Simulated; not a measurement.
Entries from a set of simulations; values are calculated unless marked as measured.

## Lattice dynamics of Li2Te2Pt (built on the sites of a database entry of Rb2Te2Pt)

The structure is orthorhombic, space group Immm (No. 71). Conventional cell: a = 3.803 Å, b = 7.316 Å, c = 8.379 Å, α = 90.00°, β = 90.00°, γ = 90.00°. Nearest to Li lie 6 Te at 2.87 to 3.30 Å and 2 Pt at 2.93 Å. Nearest to Te lie 2 Pt at 2.63 Å and 6 Li at 2.87 to 3.30 Å. Nearest to Pt lie 4 Te at 2.63 Å and 4 Li at 2.93 Å. Farther neighbours and most contacts between anions are not listed.

```
Li Te Pt
1.0
    -1.90165    3.65781    4.18932
     1.90165   -3.65781    4.18932
     1.90165    3.65781   -4.18932
Li Te Pt
2 2 1
Cartesian
  0.0000 3.6578 1.9668
  1.9017 0.0000 2.2226
  1.9017 1.8142 0.0000
  0.0000 1.8436 4.1893
  0.0000 0.0000 0.0000
```

- method: DFT PBEsol, scalar-relativistic, plane waves, PAW
- program: unnamed code
- settings of one run: cutoff 420 eV, 12×12×12 k-mesh, Methfessel-Paxton occupations, smearing width 0.2 eV
- cost: 4 runs, 5.5 min in all on 8 threads of Arm Neoverse V2, shared host (the runs of this entry)
- notes: The structure was built from a prototype and need not be the compound’s stable phase. With no gap, or one that is small against the smearing, the frequencies hang on the k mesh and the smearing, most of all near Kohn anomalies. Spin-orbit coupling is left out, which can matter for the heavy elements here. The starting cell was built on a prototype and not taken from a measurement, so the phase need not exist. These are harmonic frequencies at zero temperature: anharmonic shifts, linewidths and thermal expansion are left out.
- space group after relaxation (within 0.01 Å): Immm
- volume per atom: 23.3 Å³
- electronic character: no gap on this mesh
- highest optical mode at the zone centre (no LO-TO term): 266 cm⁻¹
- lowest optical zone-centre mode: -47.4 cm⁻¹
- imaginary modes at Γ (the only wavevector solved): yes

A zone-centre mode is imaginary (47.4i cm⁻¹), so this structure is not a minimum of the energy. The optical modes at Γ span -47 to 266 cm⁻¹ (negative means imaginary).

[Logs are printed without paths, hosts, clocks, repeated set-up lines and the standing remarks that a program may print on its own settings, such as how far it seeks lower states.]

[Hosts, paths, dates, database ids (printed as entryN), source tags and the programs' standing remarks are cut or masked in the printed files.]
